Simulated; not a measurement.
# Barriers and T(E) in SiC/GaN/Hf, part 3 of 5

Aim: where the metal's Fermi level sits in the semiconductor's gap in SiC/GaN/Hf, and what the stack passes. The semiconductor is SiC zinc blende(111), undoped, with its far face capped by hydrogen, and the metal is Hf hcp(0001), with GaN zinc blende(111) between them (whole bilayers). After relaxation the nearest pair at the metal is Hf–Ga at 3.11 Å, at a slant. The common net has a side of 3.097 Å, which strains the semiconductor by +0.0 %, the layer between by -3.7 % and the metal by -3.2 %, against typed lattice constants near PBE's. The first steps treat the bulk crystals alone.

PBE DFT, plane waves, PAW files (the session's first sound run).

So far. Step 4 (Relaxation): The largest force component on a free atom ends at 0.021 eV/Å. At one or more of this run's solves the program warned of density in the dipole ramp over its bound, where dipole, forces and levels can be off.

## (5) The contact's transmission, atomic planes in the barrier 4, gap between the electrodes 7.85 Å

This step: PBE DFT, plane waves, PAW files; ballistic transmission by layer matching between semi-infinite leads.

System of this step: SiC/GaN/Hf. The cell holds 31 atoms: 7 C, 7 Si, 2 N, 2 Ga, 12 Hf and 1 H. Its edges and angles: a = 3.097 Å, b = 3.097 Å, c = 67.245 Å, α = 90.0°, β = 90.0°, γ = 120.0°. Regions: left electrode, 14 atoms (7 C and 7 Si); barrier, 4 atoms (2 N and 2 Ga); right electrode, 12 atoms (12 Hf). Vacuum lies along c.

The semiconductor is one lead and the metal the other. The lead's open channels mark its band edges against the Fermi level.

input.yaml

```yaml
crystal:
  lattice:
    - [3.097, 0.0, 0.0]
    - [-1.5485, 2.6820806755, 0.0]
    - [0.0, 0.0, 67.2454942665]
  atoms:
    - { symbol: C, position: [0.66666667, 0.33333333, 0.1204541671] }
    - { symbol: Si, position: [0.0, 0.0, 0.1298541922] }
    - { symbol: C, position: [0.0, 0.0, 0.1580577635] }
    - { symbol: Si, position: [0.33333333, 0.66666667, 0.1674577886] }
    - { symbol: C, position: [0.33333333, 0.66666667, 0.19566136] }
    - { symbol: Si, position: [0.66666667, 0.33333333, 0.2050613851] }
    - { symbol: C, position: [0.66666667, 0.33333333, 0.2332649565] }
    - { symbol: Si, position: [0.0, 0.0, 0.2426649816] }
    - { symbol: C, position: [0.0, 0.0, 0.2708685529] }
    - { symbol: Si, position: [0.33333333, 0.66666667, 0.280268578] }
    - { symbol: C, position: [0.33333333, 0.66666667, 0.3084721494] }
    - { symbol: Si, position: [0.66666667, 0.33333333, 0.3178721745] }
    - { symbol: C, position: [0.66666667, 0.33333333, 0.346250938] }
    - { symbol: Si, position: [0.0, 0.0, 0.3552054239] }
    - { symbol: "N", position: [0.0, 0.0, 0.3817091993] }
    - { symbol: Ga, position: [0.33333333, 0.66666667, 0.3934093177] }
    - { symbol: "N", position: [0.33333333, 0.66666667, 0.421618374] }
    - { symbol: Ga, position: [0.66666667, 0.33333333, 0.4340923341] }
    - { symbol: Hf, position: [0.0, 0.0, 0.4718919696] }
    - { symbol: Hf, position: [0.33333333, 0.66666667, 0.508987202] }
    - { symbol: Hf, position: [0.0, 0.0, 0.5479998846] }
    - { symbol: Hf, position: [0.33333333, 0.66666667, 0.5866558759] }
    - { symbol: Hf, position: [0.0, 0.0, 0.6253118672] }
    - { symbol: Hf, position: [0.33333333, 0.66666667, 0.6639678585] }
    - { symbol: Hf, position: [0.0, 0.0, 0.7026238498] }
    - { symbol: Hf, position: [0.33333333, 0.66666667, 0.7412798411] }
    - { symbol: Hf, position: [0.0, 0.0, 0.7799358324] }
    - { symbol: Hf, position: [0.33333333, 0.66666667, 0.8185918237] }
    - { symbol: Hf, position: [0.0, 0.0, 0.857247815] }
    - { symbol: Hf, position: [0.33333333, 0.66666667, 0.8959038062] }
    - { symbol: H, position: [0.66666667, 0.33333333, 0.1040961938] }
kpoints:
  mp_grid: { grid: [12, 12, 1] }
scf:
  occupations: { method: fermi_dirac, width: 0.1 }
  max_iter: 150
hamiltonian:
  xc: pbe
efield:
  axis: 3
  dipole_correction: true
output:
  transmission:
    kmesh: [18, 18]
    e_range: [-2.5, 2.5]
    de: 0.05
    leads: [[5, 7], [24, 26]]
  dos: { projected: true, e_range: [-6, 5], de: 0.05 }
  write_potential: true
  write_density: true
  volumetric_format: npy
  elf: true
```

Started as:

```
> dft run input.yaml --threads 4 --pin off --max-ram 16384MiB --backend cpu --events-out ev --progress --plain --runs-dir out
```

Numbers of over 12 decimals in the logs are rounded to 6 here.

The program printed:

```text
[...]
Crystal: 31 atoms, lattice volume = 558.568 Å³
Basis set: ecut = 420 eV, 10857 PW (Γ)
Bands: 243, of which v1, the nominal top of the filled ones, is band 203 counted from 1 (202 counted from 0)
Symmetry: 6 space group operations
[...]
k-points: 19 of 144 (time reversal used)
[...]
SCF iter   1: F=—  HF=-203217.738039 eV  |F-HF|=—  |Δ(HF+E_count)|=         —  Δρ=1.16e-2  dr2=2.03e2  ethr=1.77e-3  p=-0.031 e·Å  D=-1.02e-2 V/Å  ΔV_dip=0.68 eV  dr2_dipole=7.64e1  V_vac-E_F(+/−)=4.60/4.00 eV  ⟨swp⟩=6.3  Hψ=18223  notcnv=0  defer=144
[...]
SCF iter  19: F=-203216.954348 eV  HF=-203216.954348 eV  |F-HF|=9.69e-8  |Δ(HF+E_count)|=   1.08e-9  Δρ=9.32e-7  dr2=4.91e-8  ethr=2.47e-11  p=-0.075 e·Å  D=-2.44e-2 V/Å  ΔV_dip=1.64 eV  dr2_dipole=5.65e-8  V_vac-E_F(+/−)=4.31/2.76 eV  ⟨swp⟩=15.9  Hψ=16696  notcnv=0
[...]
SCF 1 converged in 19 iterations: F = -203216.954348 eV  dr2 = 4.91e-8
[...]
transmission: 198 of 1961 steps passed
transmission: 394 of 1961 steps passed
[...]
transmission: 1961 of 1961 steps passed
WARN: The output density's exchange-correlation potential varies sharply where the density is thin. Do not read a vacuum level from v_tot or v_xc, or from such a field of the output density. On a cell that repeats whose density bears no net charge and no dipole along the vacuum's axis use v_es (v_loc + v_h of the components); under efield.dipole_correction with no amplitude use v_es + v_field, which holds any externa [...]
SCF converged after 19 iterations
Free energy (F): -203216.954348 eV
[...]
Internal energy: -203216.545854 eV  (E = F + TS)
E sigma→0 (E₀):  -203216.750101 eV
Entropy (-TS):   -0.408494 eV (-13.177 meV/atom)
Fermi energy:    12.753485 eV
Dipole field:    D = -0.024257 V/Å  (p = -0.074879 e·Å, saw-weighted, corrected)
Work function:   Φ+ = 4.3074 eV (in doubt: plateau slope 5.9e-1 eV/Å)   Φ− = 2.7704 eV
[...]
--- Band table (eV; the first three rows and the last of 19) ---
  k-point 0: bands = [... 199 lower, 13.2175, 13.4278, 13.5784, 13.6608, 13.9954, 13.9954, 14.0057, 14.0057, ... 36 higher]
  k-point 1: bands = [... 199 lower, 13.2149, 13.3798, 13.4251, 13.4352, 13.7201, 13.7533, 13.8168, 13.8615, ... 36 higher]
  k-point 2: bands = [... 199 lower, 12.8782, 12.9109, 12.9740, 13.0855, 13.2072, 13.2626, 13.4031, 13.5621, ... 36 higher]
  k-point 18: bands = [... 199 lower, 11.5019, 11.5709, 11.8305, 12.6672, 12.6678, 12.7056, 12.7103, 12.7626, ... 36 higher]
--- Transmission ---
  basis      : 73 plane waves across, 53 finite elements along
  points     : 37, standing for a mesh of 18 x 18
  energies   : 101 from -2.500000 to 2.500000 eV about the Fermi level, 0.050000 eV apart; the leads are filled to 0.000000 eV, and channels, transmission and decay are at 0.000000 eV
  crystal 0  : C1Si1, at the sites [5, 7], period 2.5287 Å, over 15.17 Å; its Hamiltonian steps by up to 100.6 meV: too much for a lead, lay more layers or, if its atoms are ordered, name the step of that order
    offset         : up to 0.0000 Å between an atom of the period and one for which it stands
    channels       : 2.777778e-2 a spin
    conductance    : none, the energies end too early or step too widely for 300 K: set another output.transmission.e_range or a lower de, or, where they end at an eighth of basis.ecutwfc, a higher one
    slowest decay  : 0.0757 /Å at (0.4444, 0.0556)
  crystal 1  : Hf2, at the sites [24, 26], period 5.1989 Å, over 25.99 Å; its Hamiltonian steps by up to 7.6 meV
[...]
channels       : 6.296296e-1 a spin
[...]
slowest decay  : 0.0568 /Å at (0.2222, 0.0000)
  junction   : crystal 0 to crystal 1, 16.95 to 44.05 Å
    transmission   : 0.000000e0 a spin
[...]
```

Elapsed: 5.7 min, on 4 threads of Arm Neoverse V2, shared host; peak memory 4.6 GiB.

The column dr2 measures how far the density is from self-consistency, as an energy; F and HF (Harris–Foulkes) agree once it is small.

Numbers from this step:

| Quantity | Value |
| --- | --- |
| free energy | -203216.9543 eV |
| Fermi energy | 12.75 eV |
| level to which the leads are filled | 0 eV from the Fermi level |
| transmission at the Fermi level (a spin, zone mean) | 0 |
| channels of the lower lead | 0.02778 |
| channels of the upper lead | 0.6296 |
| potential step in the lower lead | 100.6 meV |
| potential step in the upper lead | 7.6 meV |

One spin. The transmission, zone mean by energy, zero at the Fermi level:

| energy (eV) | transmission, zone mean |
| --- | --- |
| -2.50 | 0.0407 |
| -2.35 | 0.0257 |
| -2.30 | 0.0424 |
| -2.15 | 0.00457 |
| -2.00 | 0.00147 |
| -1.80 | 0 |
| -1.65 | 0 |
| -1.45 | 0 |
| -1.30 | 0 |
| -1.10 | 0 |
| -0.95 | 0 |
| -0.80 | 0 |
| -0.60 | 0 |
| -0.45 | 0 |
| -0.25 | 0 |
| -0.10 | 0 |
| 0.00 | 0 |
| 0.10 | 0 |
| 0.25 | 0 |
| 0.45 | 0 |
| 0.60 | 0.0299 |
| 0.80 | 0.0804 |
| 0.95 | 0.117 |
| 1.00 | 0.126 |
| 1.10 | 0.0873 |
| 1.30 | 0.0660 |
| 1.45 | 0.155 |
| 1.65 | 0.181 |
| 1.80 | 0.158 |
| 1.85 | 0.189 |
| 2.00 | 0.148 |
| 2.15 | 0.119 |
| 2.35 | 0.0735 |
| 2.50 | 0.0657 |

One spin. The open channels, zone mean by energy, zero at the Fermi level:

| energy (eV) | lower lead | upper lead |
| --- | --- | --- |
| -2.400 | 0.824 | 0.593 |
| -2.200 | 0.620 | 0.676 |
| -2.000 | 0.435 | 0.552 |
| -1.800 | 0.287 | 0.552 |
| -1.600 | 0.120 | 0.528 |
| -1.400 | 0 | 0.719 |
| -1.200 | 0 | 1.12 |
| -1.000 | 0 | 1.25 |
| -0.800 | 0 | 1.19 |
| -0.600 | 0 | 1.01 |
| -0.400 | 0 | 0.426 |
| -0.200 | 0 | 0.451 |
| 0.000 | 0.0278 | 0.630 |
| 0.200 | 0.0648 | 1.06 |
| 0.400 | 0.120 | 1.26 |
| 0.600 | 0.176 | 1.26 |
| 0.800 | 0.213 | 1.12 |
| 1.000 | 0.306 | 1.06 |
| 1.200 | 0.343 | 0.75 |
| 1.400 | 0.361 | 0.765 |
| 1.600 | 0.472 | 0.886 |
| 1.800 | 0.565 | 0.923 |
| 2.000 | 0.602 | 0.948 |
| 2.200 | 0.639 | 1.16 |
| 2.400 | 0.843 | 1.16 |

Projected DOS an atom over height of the atomic layer and energy from the Fermi level. Layers: H C Si C Si C Si C Si C Si C Si C Si N Ga N Ga Hf Hf Hf Hf Hf Hf Hf Hf Hf Hf Hf Hf; projections on atoms miss part of the total, and the computed bands can run out at the top of the range; a column is the mean of 2 neighbouring layers, the last of those left over.

Values in states/eV, 22 rows by 16 columns, each cell a mean:
```
0.12 0.20 0.14 0.12 0.13 0.13 0.13 0.16 0.24 0.34 0.46 0.44 0.45 0.42 0.51 0.36
0.14 0.24 0.19 0.22 0.22 0.23 0.23 0.22 0.26 0.49 0.65 0.64 0.63 0.63 0.56 0.71
0.19 0.34 0.33 0.29 0.29 0.32 0.40 0.38 0.44 0.58 0.51 0.57 0.55 0.58 0.63 1.20
0.18 0.27 0.33 0.40 0.38 0.33 0.35 0.31 0.32 0.53 0.63 0.67 0.69 0.68 0.72 1.18
0.15 0.17 0.16 0.14 0.17 0.21 0.19 0.28 0.18 0.38 0.61 0.63 0.63 0.62 0.68 1.07
0.10 0.12 0.15 0.15 0.13 0.13 0.13 0.18 0.11 0.48 0.83 0.85 0.85 0.86 0.98 1.14
0.02 0.08 0.10 0.09 0.12 0.14 0.14 0.14 0.11 0.78 1.21 1.03 1.03 1.01 1.05 0.81
0.01 0.05 0.08 0.07 0.07 0.08 0.07 0.07 0.09 0.67 1.10 1.12 1.14 1.15 1.05 0.95
0.01 0.03 0.05 0.06 0.05 0.06 0.07 0.07 0.07 0.86 1.51 1.48 1.49 1.44 1.47 1.74
0.00 0.01 0.01 0.03 0.04 0.05 0.05 0.04 0.04 0.68 1.20 1.37 1.34 1.40 1.16 1.91
0.00 0.00 0.00 0.00 0.00 0.00 0.00 0.00 0.01 0.30 0.59 0.58 0.59 0.61 0.75 1.72
0.00 0.00 0.00 0.00 0.00 0.00 0.00 0.01 0.05 0.79 1.44 1.43 1.44 1.39 1.35 1.14
0.03 0.01 0.01 0.00 0.00 0.00 0.01 0.03 0.19 0.60 1.02 1.12 1.11 1.13 1.19 1.33
0.18 0.13 0.13 0.12 0.09 0.05 0.03 0.04 0.43 0.68 0.85 0.73 0.74 0.74 0.64 0.59
0.24 0.29 0.34 0.35 0.31 0.23 0.14 0.10 0.44 0.56 0.83 0.89 0.89 0.89 0.87 0.65
0.36 0.55 0.58 0.53 0.49 0.44 0.35 0.26 0.62 0.54 0.82 0.76 0.76 0.75 0.82 0.76
0.32 0.54 0.50 0.45 0.52 0.54 0.47 0.41 0.34 0.40 0.71 0.69 0.67 0.69 0.73 0.52
0.30 0.64 0.48 0.57 0.52 0.54 0.61 0.55 0.46 0.33 0.59 0.61 0.62 0.62 0.54 0.34
0.35 0.62 0.53 0.57 0.55 0.50 0.53 0.60 0.58 0.29 0.23 0.24 0.24 0.24 0.23 0.26
0.30 0.47 0.54 0.49 0.54 0.58 0.57 0.60 0.55 0.28 0.25 0.24 0.25 0.24 0.23 0.19
0.35 0.36 0.41 0.36 0.36 0.42 0.42 0.47 0.28 0.11 0.14 0.13 0.14 0.13 0.13 0.14
0.40 0.32 0.35 0.38 0.41 0.36 0.41 0.50 0.24 0.13 0.12 0.12 0.12 0.12 0.13 0.09
```
Columns: height of the atomic layer (Å) from 7.55 to 60.2 (not evenly spaced); rows upwards: energy from the Fermi level (eV) from -6 to 5.

Valence density in the ca plane at fractional y = 0.667, with atoms of Si and C and Ga and N and Hf within 0.2 Å of it. It is the smooth field of the valence electrons, not physical close to the nuclei.

Values in e/Å³, 5 rows by 16 columns, each cell a mean:
```
0.0 0.0 0.0 0.0 0.0 0.0 0.0 0.3 0.7 0.3 0.4 0.3 0.1 0.3 0.2 0.5
0.0 0.0 0.0 0.0 0.0 0.0 0.0 0.2 0.5 0.2 0.4 0.4 0.2 0.5 0.2 0.4
0.0 0.0 0.0 0.0 0.0 0.0 0.0 0.1 0.1 0.1 0.3 0.3 0.8 1.3 0.2 0.1
0.0 0.0 0.0 0.0 0.0 0.0 0.0 0.0 0.1 0.1 0.2 0.2 1.0 1.5 0.2 0.1
0.0 0.0 0.0 0.0 0.0 0.0 0.0 0.1 0.3 0.2 0.4 0.4 0.4 0.7 0.2 0.2
```
Columns run along c (16.0 Å, from fractional 0.00 to 0.24 of the cell), rows up along a (3.1 Å). Atoms in or near the plane, at fractional coordinates: Si at (0.17, 0.33), C at (0.20, 0.33).

ELF in the ca plane at fractional y = 0.667, with atoms of Si and C and Ga and N and Hf within 0.2 Å of it. It is the smooth field of the valence electrons, not physical close to the nuclei.

Values, 5 rows by 16 columns, each cell a mean:
```
0.38 0.64 0.41 0.18 0.44 0.39 0.81 0.62 0.45 0.53 0.10 0.16 0.21 0.38 0.24 0.27
0.30 0.67 0.47 0.43 0.69 0.31 0.63 0.50 0.35 0.37 0.19 0.46 0.30 0.33 0.19 0.22
0.12 0.41 0.40 0.73 0.65 0.21 0.15 0.15 0.14 0.13 0.30 0.68 0.54 0.19 0.37 0.53
0.09 0.29 0.41 0.71 0.52 0.19 0.07 0.08 0.12 0.11 0.29 0.56 0.55 0.15 0.46 0.66
0.23 0.64 0.47 0.60 0.78 0.25 0.46 0.38 0.27 0.27 0.26 0.66 0.40 0.28 0.21 0.26
```
Columns run along c (16.0 Å, from fractional 0.25 to 0.49 of the cell), rows up along a (3.1 Å). Atoms in or near the plane, at fractional coordinates: Si at (0.28, 0.33), C at (0.31, 0.33), Ga at (0.39, 0.33), N at (0.42, 0.33).

Electrostatic potential energy in the ca plane at fractional y = 0.667, with atoms of Si and C and Ga and N and Hf within 0.2 Å of it. With pseudopotentials it is smooth inside the atoms' cores, unlike the true potential.

Values in eV, 5 rows by 16 columns, each cell a mean:
```
 11  13  12   2  10   5   5  12  12  14  11   3  11  -1   2  12
  7   8  11   6  12   8   8  12   5  12  11   7  13   4   6   9
-17 -17 -11  -3  14  13  12   7 -10   1 -20  11  15  12  13  -4
-24 -23 -20  -9  15  14  13   5 -10  -3 -32  10  15  14  13  -7
  1   1   7   7  13  11  10  11  -2   9   7  10  13   7   9   5
```
Columns run along c (16.0 Å, from fractional 0.27 to 0.51 of the cell; values clipped at the 3rd and 97th percentile), rows up along a (3.1 Å). Atoms in or near the plane, at fractional coordinates: Si at (0.28, 0.33), C at (0.31, 0.33), Ga at (0.39, 0.33), N at (0.42, 0.33).

The semiconductor's channels close between -1.55 and -0.10 eV. In the worse lead the potential repeats within 101 meV, which the program flags as too much for a lead, so a field runs through the lead, as a polar stacking gives, or the lead is short. At one or more of this run's solves the program warned of density in the dipole ramp over its bound, where dipole, forces and levels can be off.

(Continued in part 4 of 5.)

[Logs are printed without paths, hosts, clocks, repeated set-up lines and the standing remarks that a program may print on its own settings, such as how far it seeks lower states.]

[Hosts, paths, dates, database ids (printed as entryN), source tags and the programs' standing remarks are cut or masked in the printed files.]
